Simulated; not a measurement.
Some values are withheld and marked by numbers in brackets.

```
! title: The 3-layer 1T-HfS2 (AA) under a gate
! method: plane-wave DFT, PBE-D3(BJ), built-in PAW (and 1 further level or step)
! program: unnamed code
! settings of one run: cutoff 420 eV, 48×48×1 k-mesh, Fermi-Dirac occupations, smearing width 0.02585 eV, 3 layers, stack 3-layer 1T-HfS2 (AA), gates one, above, added electrons 0, distance from the layer to a gate 6 Å
! cost: 9 runs, 49 min in all on 8 threads of Arm Neoverse V2, shared host (the runs of this entry)
! notes: The program’s warnings: xc potential rough in thin density. Spin-orbit coupling is left out, which matters for the bands of elements this heavy.
! gap with uncharged gates: 1.09 eV
! gate voltage at 10×10¹³ holes per cm²: [1]
! gate voltage at 10×10¹³ electrons per cm²: +9.65 V
! total capacitance near 6.5×10¹³ holes per cm²: 1.69 µF/cm²
CELL_PARAMETERS angstrom
3.60980 0.00000 0.00000
-1.80490 3.12618 0.00000
0.00000 0.00000 60.07354
ATOMIC_POSITIONS crystal
S 0.66667 0.33333 0.37953
Hf 0.00000 0.00000 0.40382
S 0.33333 0.66667 0.42805
S 0.66667 0.33333 0.47578
Hf 0.00000 0.00000 0.50000
S 0.33333 0.66667 0.52422
S 0.66667 0.33333 0.57195
Hf 0.00000 0.00000 0.59618
S 0.33333 0.66667 0.62047
```

**Question.** What are the withheld values?

[1] gate voltage at 10×10¹³ holes per cm² (1T-HfS2 3 layers, AA): -10.07 V. Putting 10×10¹³ holes per cm² on the layer takes -10.07 V on the gate; how far the Fermi level moves against the bands is taken for single layers without spin and with an even electron count alone.

[Logs are printed without paths, hosts, clocks, repeated set-up lines and the standing remarks that a program may print on its own settings, such as how far it seeks lower states.]

[Hosts, paths, dates, database ids (printed as entryN), source tags and the programs' standing remarks are cut or masked in the printed files.]

[Maps of the electrostatic potential energy from the program leave out the sawtooth potential of an applied field or a dipole correction, so their vacuum need not be flat; planar profiles and work functions include it.]
